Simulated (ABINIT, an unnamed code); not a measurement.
**AgF (F-43m): zone-centre phonons**

Wanted: the vibrations of AgF (F-43m) at Γ, by two programs.

Calculated with ABINIT 10.8.3; DFT LDA, scalar-relativistic, plane waves, PseudoDojo norm-conserving pseudopotentials.

The structure was built from a prototype and need not be the compound's stable phase.

## 1. The starting structure

It takes space group F-43m (No. 216, cubic). Conventional cell: a = 5.196 Å, b = 5.196 Å, c = 5.196 Å, α = 90.00°, β = 90.00°, γ = 90.00°. Nearest to Ag lie 4 F at 2.25 Å. Nearest to F lie 4 Ag at 2.25 Å. Farther neighbours and most contacts between anions are not listed.

Structure file:

```cif
data_structure
_symmetry_space_group_name_H-M 'P 1'
_symmetry_Int_Tables_number 1
_cell_length_a 3.6741
_cell_length_b 3.6741
_cell_length_c 3.6741
_cell_angle_alpha 60.000
_cell_angle_beta 60.000
_cell_angle_gamma 60.000
_cell_volume 35.07
loop_
_atom_site_label
_atom_site_type_symbol
_atom_site_fract_x
_atom_site_fract_y
_atom_site_fract_z
_atom_site_occupancy
Ag1 Ag 0.00000 0.00000 0.00000 1
F2 F 0.25000 0.25000 0.25000 1
```

## 2. Relaxation

The harmonic expansion needs vanishing forces, and a free crystal bears no stress, so cell and atoms are brought to rest. Stress is more sensitive to the basis than forces are: the last 3 Ha under the cutoff are smoothed with ecutsm, and the cutoff is raised above that of the later runs.

The starting cell comes from a relaxation made beforehand in the unnamed code (LDA, PseudoDojo NC).

Contents of relax.abi:

```
# relaxation
ionmov 2
optcell 2
dilatmx 1.08
ntime 40
tolmxf 1.0d-05
tolvrs 1.0d-14
prtwf 0
prtden 0
chksymtnons 0

# basis, mesh and filling
ecut 48.0
ecutsm 3.0
ngkpt 10 10 10
nshiftk 1
shiftk 0.0 0.0 0.0
istwfk *1
occopt 7
tsmear 0.01
nband 20
nstep 100
diemac 1000000.0
prtebands 0
prtgsr 0
useylm 1

# cell and atoms
acell 3*1.0 Angstrom
rprim 
    0.0 2.597995906 2.597995906
    2.597995906 0.0 2.597995906
    2.597995906 2.597995906 0.0
ntypat 2
znucl 47 9
natom 2
typat 1 2
xred 
    0.0 0.0 0.0
    0.25 0.25 0.25
pp_dirpath "./pseudo"
pseudos "Ag.upf, F.upf"
```

Command:

```console
> OMP_NUM_THREADS=1 mpirun -n 4 abinit relax.abi > relax.log
```

Numbers of over 12 decimals in the logs are rounded to 6 here.

relax.abo, the main output file:

```text
[banners, grids, parts of the stress and lines that vanish by symmetry left out]
- input  file    -> relax.abi
- output file    -> relax.abo
- root for input  files -> relaxi
[...]
Symmetries : space group F-4 3 m (#216); Bravais cF (face-center cubic)
[...]
mpw =        4766          nfft =      110592          nkpt =          47
[...]
== DATASET  1 ==================================================================
[...]
cutoff_energies: {ecut:  48.0, pawecutdg:  -1.0, }
[...]
ETOT  1  -179.36950961312    -1.794E+02 1.284E-01 5.214E+02
 ETOT  2  -179.38332036009    -1.381E-02 1.269E-02 9.377E+02
 ETOT  3  -179.52225932403    -1.389E-01 4.297E-03 2.509E+01
 ETOT  4  -179.52520720236    -2.948E-03 6.973E-04 6.140E-01
 ETOT  5  -179.52528311345    -7.591E-05 5.327E-04 6.692E-02
[...]
At SCF step   13       vres2   =  5.56E-17 < tolvrs=  1.00E-14 =>converged.
[...]
sigma(1 1)=  2.94606747E-06  sigma(3 2)=  0.00000000E+00
  sigma(2 2)=  2.94606747E-06  sigma(3 1)=  0.00000000E+00
  sigma(3 3)=  2.94606747E-06  sigma(2 1)=  0.00000000E+00
[...]
convergence: {deltae:  6.082E-12, res2:  5.558E-17, residm:  2.781E-06, diffor: null, }
etotal    :  -1.79525292E+02
[...]
ETOT  1  -179.52528439413    -1.795E+02 1.167E-06 7.247E-02
[...]
At SCF step   10       vres2   =  4.66E-15 < tolvrs=  1.00E-14 =>converged.
[...]
sigma(1 1)=  2.38551957E-06  sigma(3 2)=  0.00000000E+00
  sigma(2 2)=  2.38551957E-06  sigma(3 1)=  0.00000000E+00
  sigma(3 3)=  2.38551957E-06  sigma(2 1)=  0.00000000E+00
[...]
convergence: {deltae:  2.615E-12, res2:  4.664E-15, residm:  7.599E-10, diffor: null, }
etotal    :  -1.79525292E+02
[...]
ETOT  1  -179.52515654734    -1.795E+02 3.596E-06 1.299E+00
[...]
ETOT 10  -179.52529229865    -6.821E-13 9.999E-12 9.809E-14
 ETOT 11  -179.52529229865     5.286E-12 8.730E-12 3.988E-16
 At SCF step   11       vres2   =  3.99E-16 < tolvrs=  1.00E-14 =>converged.
[...]
sigma(1 1)= -5.82199296E-09  sigma(3 2)=  0.00000000E+00
  sigma(2 2)= -5.82199296E-09  sigma(3 1)=  0.00000000E+00
  sigma(3 3)= -5.82199297E-09  sigma(2 1)=  0.00000000E+00
[...]
convergence: {deltae:  5.286E-12, res2:  3.988E-16, residm:  8.730E-12, diffor: null, }
etotal    :  -1.79525292E+02
[...]
At Broyd/MD step   3, gradients are converged :
[...]
sigma(1 1)= -5.82199296E-09  sigma(3 2)=  0.00000000E+00
  sigma(2 2)= -5.82199296E-09  sigma(3 1)=  0.00000000E+00
  sigma(3 3)= -5.82199297E-09  sigma(2 1)=  0.00000000E+00
[...]
- sigma(1 1)= -1.71288947E-04  sigma(3 2)=  0.00000000E+00
- sigma(2 2)= -1.71288947E-04  sigma(3 1)=  0.00000000E+00
- sigma(3 3)= -1.71288947E-04  sigma(2 1)=  0.00000000E+00
[...]
fcart      2.8132135826E-31  1.4735880671E-31 -7.1000152323E-31
           strten     -5.8219929641E-09 -5.8219929624E-09 -5.8219929676E-09
================================================================================

[key lines of the parts left out:]
pressure_GPa:   1.7129E-04
Total energy (etotal) [Ha]= -1.79525292298649E+02
```

It took 1.9 min on 4 MPI ranks of Arm Neoverse V1, shared host.

Little changed from the start: no atom moved by 0.005 Å and no cell edge by 0.1 %.

Numbers from this step:

| Property | Result |
| --- | --- |
| volume per atom | 17.51 Å³ |
| pressure | 1.71e-4 GPa |
| gap on the k-mesh | 0 eV |

## 3. Self-consistent run for the response

First-order wavefunctions inherit every error of the ground state, hence the very tight tolvrs. Occupations are smeared.

Contents of gs.abi:

```
# ground state
tolvrs 1.0d-16
prtden 1
prtwf 1

# basis, mesh and filling
ecut 39.0
ngkpt 12 12 12
nshiftk 1
shiftk 0.0 0.0 0.0
istwfk *1
occopt 7
tsmear 0.01
nband 20
nstep 100
diemac 1000000.0
prtebands 0
prtgsr 0
useylm 1

# cell and atoms
acell 3*1.0 Angstrom
rprim 
    0.0 2.596790476 2.596790476
    2.596790476 0.0 2.596790476
    2.596790476 2.596790476 0.0
ntypat 2
znucl 47 9
natom 2
typat 1 2
xred 
    0.0 0.0 0.0
    0.25 0.25 0.25
pp_dirpath "./pseudo"
pseudos "Ag.upf, F.upf"
```

Command:

```console
> OMP_NUM_THREADS=1 mpirun -n 4 abinit gs.abi > gs.log
```

gs.abo, the main output file:

```text
[banners, grids, parts of the stress and lines that vanish by symmetry left out]
- input  file    -> gs.abi
- output file    -> gs.abo
- root for input  files -> gsi
[...]
Symmetries : space group F-4 3 m (#216); Bravais cF (face-center cubic)
[...]
mpw =        2786          nfft =       64000          nkpt =          72
[...]
== DATASET  1 ==================================================================
[...]
cutoff_energies: {ecut:  39.0, pawecutdg:  -1.0, }
[...]
ETOT  1  -179.39278688911    -1.794E+02 9.764E-02 2.822E+02
 ETOT  2  -179.40245669181    -9.670E-03 9.093E-03 4.679E+02
 ETOT  3  -179.52174109636    -1.193E-01 3.899E-03 1.604E+01
 ETOT  4  -179.52501838574    -3.277E-03 2.981E-04 2.930E-01
 ETOT  5  -179.52508373548    -6.535E-05 8.015E-04 3.112E-02
[...]
ETOT 12  -179.52509256853     7.930E-12 2.290E-04 1.191E-14
 ETOT 13  -179.52509256853    -1.876E-12 4.207E-05 7.628E-17
 At SCF step   13       vres2   =  7.63E-17 < tolvrs=  1.00E-16 =>converged.
[...]
sigma(1 1)=  1.53943101E-05  sigma(3 2)=  0.00000000E+00
  sigma(2 2)=  1.53943101E-05  sigma(3 1)=  0.00000000E+00
  sigma(3 3)=  1.53943101E-05  sigma(2 1)=  0.00000000E+00
[...]
convergence: {deltae: -1.876E-12, res2:  7.628E-17, residm:  4.207E-05, diffor: null, }
etotal    :  -1.79525093E+02
[...]
sigma(1 1)=  1.53943101E-05  sigma(3 2)=  0.00000000E+00
  sigma(2 2)=  1.53943101E-05  sigma(3 1)=  0.00000000E+00
  sigma(3 3)=  1.53943101E-05  sigma(2 1)=  0.00000000E+00
[...]
- sigma(1 1)=  4.52916241E-01  sigma(3 2)=  0.00000000E+00
- sigma(2 2)=  4.52916241E-01  sigma(3 1)=  0.00000000E+00
- sigma(3 3)=  4.52916241E-01  sigma(2 1)=  0.00000000E+00
[...]
fcart     -0.0000000000E+00 -0.0000000000E+00 -0.0000000000E+00
           strten      1.5394310120E-05  1.5394310120E-05  1.5394310120E-05
================================================================================

[key lines of the parts left out:]
pressure_GPa:  -4.5292E-01
```

Wall time 44 s (4 MPI ranks).

This step gave:

```
pressure : -0.4529 GPa
```

The cell stands at -0.45 GPa: the relaxation ran with a smoothed and higher cutoff and on another k mesh.

## 4. Zone-centre response

At q = 0 one unit cell holds all displacements. The response is solved for single atoms along the cell's directions, and symmetry skips those that follow from others. The crystal is treated as a metal, which screens a static field, so no field response is asked.

Contents of dfpt_gamma.abi:

```

# common to the responses
getwfk_filepath "gso_WFK"
kptopt 2
nqpt 1
qpt 0.0 0.0 0.0
asr 0
chneut 0

# displacements
rfphon 1
rfatpol 1 2
rfdir 1 1 1
tolvrs 1.0d-10
prtwf 0

# basis, mesh and filling
ecut 39.0
ngkpt 12 12 12
nshiftk 1
shiftk 0.0 0.0 0.0
istwfk *1
occopt 7
tsmear 0.01
nband 20
nstep 100
diemac 1000000.0
prtebands 0
prtgsr 0
useylm 1

# cell and atoms
acell 3*1.0 Angstrom
rprim 
    0.0 2.596790476 2.596790476
    2.596790476 0.0 2.596790476
    2.596790476 2.596790476 0.0
ntypat 2
znucl 47 9
natom 2
typat 1 2
xred 
    0.0 0.0 0.0
    0.25 0.25 0.25
pp_dirpath "./pseudo"
pseudos "Ag.upf, F.upf"
```

Command:

```console
> OMP_NUM_THREADS=1 mpirun -n 4 abinit dfpt_gamma.abi > dfpt_gamma.log
```

dfpt_gamma.abo, the main output file:

```text
[banners, grids, parts of the stress and lines that vanish by symmetry left out]
- input  file    -> dfpt_gamma.abi
- output file    -> dfpt_gamma.abo
- root for input  files -> dfpt_gammai
- root for output files -> dfpt_gammao

 Symmetries : space group F-4 3 m (#216); Bravais cF (face-center cubic)
================================================================================
 Values of the parameters that define the memory need of the present run (RF).
     intxc =       0      iscf =       7    lmnmax =      18     lnmax =       6
     mgfft =      40  mpssoang =       3    mqgrid =    3001     natom =       2
  nloc_mem =       1    nspden =       1   nspinor =       1    nsppol =       1
      nsym =      24    n1xccc =    2501    ntypat =       2    occopt =       7
   xclevel =       1
-    mband =          20        mffmem =           1         mkmem =         217
-   mkqmem =         217        mk1mem =         217           mpw =        2786
      nfft =       64000          nkpt =         868
- my_mband =          20
================================================================================
================================================================================

--------------------------------------------------------------------------------
------------- Echo of variables that govern the present computation ------------
--------------------------------------------------------------------------------
-
- outvars: echo of selected default values
-   iomode0 =  0 , fftalg0 =312 , wfoptalg0 =  0
-
- outvars: echo of global parameters not present in the input file
-  max_nthreads =    1
-
 -outvars: echo values of preprocessed input variables
 [... echo left out ...]
================================================================================

 chkinp: Checking input parameters for consistency.

[...]
== DATASET  1 ==================================================================
-   mpi_nproc: 4, omp_nthreads: 1 (-1 if OMP is not activated)

--- !DatasetInfo
iteration_state: {dtset: 1, }
dimensions: {natom: 2, nkpt: 868, mband: 20, nsppol: 1, nspinor: 1, nspden: 1, mpw: 2786, }
cutoff_energies: {ecut:  39.0, pawecutdg:  -1.0, }
electrons: {nelect:   2.60000000E+01, charge:   0.00000000E+00, occopt:   7.00000000E+00, tsmear:   1.00000000E-02, }
meta: {optdriver: 1, rfphon: 1, }
...

 mkfilename: getwfk from: gso_WFK

 Real(R)+Recip(G) space primitive vectors, cartesian coordinates (Bohr,Bohr^-1):
 R(1)=  0.0000000  4.9072228  4.9072228  G(1)= -0.1018906  0.1018906  0.1018906
 R(2)=  4.9072228  0.0000000  4.9072228  G(2)=  0.1018906 -0.1018906  0.1018906
 R(3)=  4.9072228  4.9072228  0.0000000  G(3)=  0.1018906  0.1018906 -0.1018906
 Unit cell volume ucvol=  2.3634005E+02 bohr^3
 Angles (23,13,12)=  6.00000000E+01  6.00000000E+01  6.00000000E+01 degrees
 setup1 : take into account q-point for computing boxcut.

 getcut: wavevector=  0.0000  0.0000  0.0000  ngfft=  40  40  40
         ecut(hartree)=     39.000   => boxcut(ratio)=   2.05027

--- Pseudopotential description ------------------------------------------------
- pspini: atom type   1  psp file is ./pseudo/Ag.upf

- pspini: atom type   2  psp file is ./pseudo/F.upf

   8.50130321E+02                                ecore*ucvol(ha*bohr**3)
--------------------------------------------------------------------------------

 ==>  initialize data related to q vector <==

 The list of irreducible perturbations for this q vector is:
    1)    idir= 1    ipert=   1
    2)    idir= 1    ipert=   2

[...]
The perturbation idir=   2  ipert=   1 is
 symmetric of a previously calculated perturbation.
 So, its SCF calculation is not needed.

 The perturbation idir=   3  ipert=   1 is
 symmetric of a previously calculated perturbation.
 So, its SCF calculation is not needed.

 The perturbation idir=   2  ipert=   2 is
 symmetric of a previously calculated perturbation.
 So, its SCF calculation is not needed.

 The perturbation idir=   3  ipert=   2 is
 symmetric of a previously calculated perturbation.
 So, its SCF calculation is not needed.

--------------------------------------------------------------------------------
 Perturbation wavevector (in red.coord.)   0.000000  0.000000  0.000000
 Perturbation : displacement of atom   1   along direction   1
 Found     2 symmetries that leave the perturbation invariant.

[...]
dfpt_looppert : total number of electrons, from k and k+q
  fully or partially occupied states are    2.600000E+01 and    2.600000E+01.
 Initialisation of the first-order wave-functions :
  ireadwf=   0

--- !BeginCycle
iteration_state: {dtset: 1, }
solver: {iscf: 7, nstep: 100, nline: 4, wfoptalg: 0, }
tolerances: {tolvrs: 1.00E-10, }
...

     iter   2DEtotal(Ha)        deltaE(Ha) residm    vres2
-ETOT  1   3.573618     -1.058E+04 4.795E+01 3.409E+02
 ETOT  2   1.098292     -2.475E+00 1.498E-01 4.713E+01
 ETOT  3   1.064411     -3.388E-02 9.498E-05 2.420E+00
 ETOT  4   1.063886     -5.250E-04 1.435E-04 1.369E-01
 ETOT  5   1.063847     -3.878E-05 7.201E-08 6.625E-03
[...]
At SCF step   12       vres2   =  6.64E-12 < tolvrs=  1.00E-10 =>converged.
[...]
Mean square residual over all n,k,spin=   31.976E-18; max=  15.906E-15

 Thirteen components of 2nd-order total energy (hartree) are
 1,2,3: 0th-order hamiltonian combined with 1st-order wavefunctions
     kin0=   1.15006734E+04 eigvalue=   5.24083215E+02  local=  -6.53180278E+03
 4,5,6: 1st-order hamiltonian combined with 1st and 0th-order wfs
 loc psp =  -1.18200017E+04  Hartree=   3.55435863E+03     xc=  -4.89277639E+02
 note that "loc psp" includes a xc core correction that could be resolved
 7,8,9: eventually, occupation + non-local contributions
    edocc=   2.15414003E+02     enl0=   1.80562560E+03   enl1=  -9.33814710E+03
 1-9 gives the relaxation energy (to be shifted if some occ is /=2.0)
   erelax=  -1.05790744E+04
 10,11,12 Non-relaxation  contributions : frozen-wavefunctions and Ewald
 fr.local=   5.88087381E+03 fr.nonlo=   4.68009206E+03  Ewald=   1.13528389E+02
 13,14 Frozen wf xc core corrections (1) and (2)
 frxc 1  =  -9.58934733E+02  frxc 2 =   8.64578737E+02
 Resulting in :
 2DEtotal=    0.1063846344E+01 Ha. Also 2DEtotal=    0.289487337630E+02 eV
    (2DErelax=   -1.0579074418E+04 Ha. 2DEnonrelax=    1.0580138265E+04 Ha)
    (  non-var. 2DEtotal :    1.0638471271E+00 Ha)

[...]
Perturbation wavevector (in red.coord.)   0.000000  0.000000  0.000000
 Perturbation : displacement of atom   2   along direction   1
 Found     2 symmetries that leave the perturbation invariant.

--------------------------------------------------------------------------------

--------------------------------------------------------------------------------

 dfpt_looppert : total number of electrons, from k and k+q
  fully or partially occupied states are    2.600000E+01 and    2.600000E+01.
 Initialisation of the first-order wave-functions :
  ireadwf=   0

--- !BeginCycle
iteration_state: {dtset: 1, }
solver: {iscf: 7, nstep: 100, nline: 4, wfoptalg: 0, }
tolerances: {tolvrs: 1.00E-10, }
...

     iter   2DEtotal(Ha)        deltaE(Ha) residm    vres2
-ETOT  1   1.840833     -4.639E+03 7.453E+00 5.864E+02
[...]
ETOT 11   1.062896      1.819E-11 7.345E-13 1.875E-10
 ETOT 12   1.062896     -5.093E-11 7.183E-14 1.210E-11

 At SCF step   12       vres2   =  1.21E-11 < tolvrs=  1.00E-10 =>converged.
[...]
Mean square residual over all n,k,spin=   18.696E-18; max=  71.826E-15

 Thirteen components of 2nd-order total energy (hartree) are
 1,2,3: 0th-order hamiltonian combined with 1st-order wavefunctions
     kin0=   5.18896383E+03 eigvalue=   3.18493587E+01  local=  -2.12604884E+03
 4,5,6: 1st-order hamiltonian combined with 1st and 0th-order wfs
 loc psp =  -3.27429023E+03  Hartree=   8.40816058E+02     xc=  -1.83315149E+02
 note that "loc psp" includes a xc core correction that could be resolved
 7,8,9: eventually, occupation + non-local contributions
    edocc=   4.52608616E+01     enl0=   8.42589554E+02   enl1=  -6.00594110E+03
 1-9 gives the relaxation energy (to be shifted if some occ is /=2.0)
   erelax=  -4.64011566E+03
 10,11,12 Non-relaxation  contributions : frozen-wavefunctions and Ewald
 fr.local=   1.54389456E+03 fr.nonlo=   2.98647223E+03  Ewald=   1.13528389E+02
 13,14 Frozen wf xc core corrections (1) and (2)
 frxc 1  =  -6.87714144E+01  frxc 2 =   6.60547980E+01
 Resulting in :
 2DEtotal=    0.1062896229E+01 Ha. Also 2DEtotal=    0.289228798398E+02 eV
    (2DErelax=   -4.6401156640E+03 Ha. 2DEnonrelax=    4.6411785602E+03 Ha)
    (  non-var. 2DEtotal :    1.0628957094E+00 Ha)

[...]
---- first-order wavefunction calculations are completed ----

 ==> Compute Derivative Database <==

 [... matrices left out ...]
  Phonon wavevector (reduced coordinates) :  0.00000  0.00000  0.00000
 Phonon energies in Hartree :
   1.461885E-05  1.461885E-05  1.461885E-05  8.656738E-04  8.656738E-04
   8.656738E-04
 Phonon frequencies in cm-1    :
-  3.208466E+00  3.208466E+00  3.208466E+00  1.899934E+02  1.899934E+02
-  1.899934E+02

== END DATASET(S) ==============================================================
================================================================================

 -outvars: echo values of variables after computation
            acell      1.8897261259E+00  1.8897261259E+00  1.8897261259E+00 Bohr
           etotal      1.0628962295E+00
            fcart      0.0000000000E+00  0.0000000000E+00  0.0000000000E+00
           strten      0.0000000000E+00  0.0000000000E+00  0.0000000000E+00
================================================================================
```

Elapsed: 8.8 min, on 4 MPI ranks.

This step gave:

| Property | Result |
| --- | --- |
| largest acoustic frequency at the zone centre before the sum rule | 3.21 cm⁻¹ |
| highest optical zone-centre mode (no LO-TO term) | 190.0 cm⁻¹ |
| lowest optical zone-centre mode | 190.0 cm⁻¹ |

The acoustic modes at Γ come out as far as 3.2 cm⁻¹ from zero, where they should vanish, a small numerical error.

(Continued in part 2 of 2.)

[Host names and launcher messages were left out of these logs when they were recorded.]

[Logs are printed without paths, hosts, clocks, repeated set-up lines and the standing remarks that a program may print on its own settings, such as how far it seeks lower states.]

[Hosts, paths, dates, database ids (printed as entryN), source tags and the programs' standing remarks are cut or masked in the printed files.]
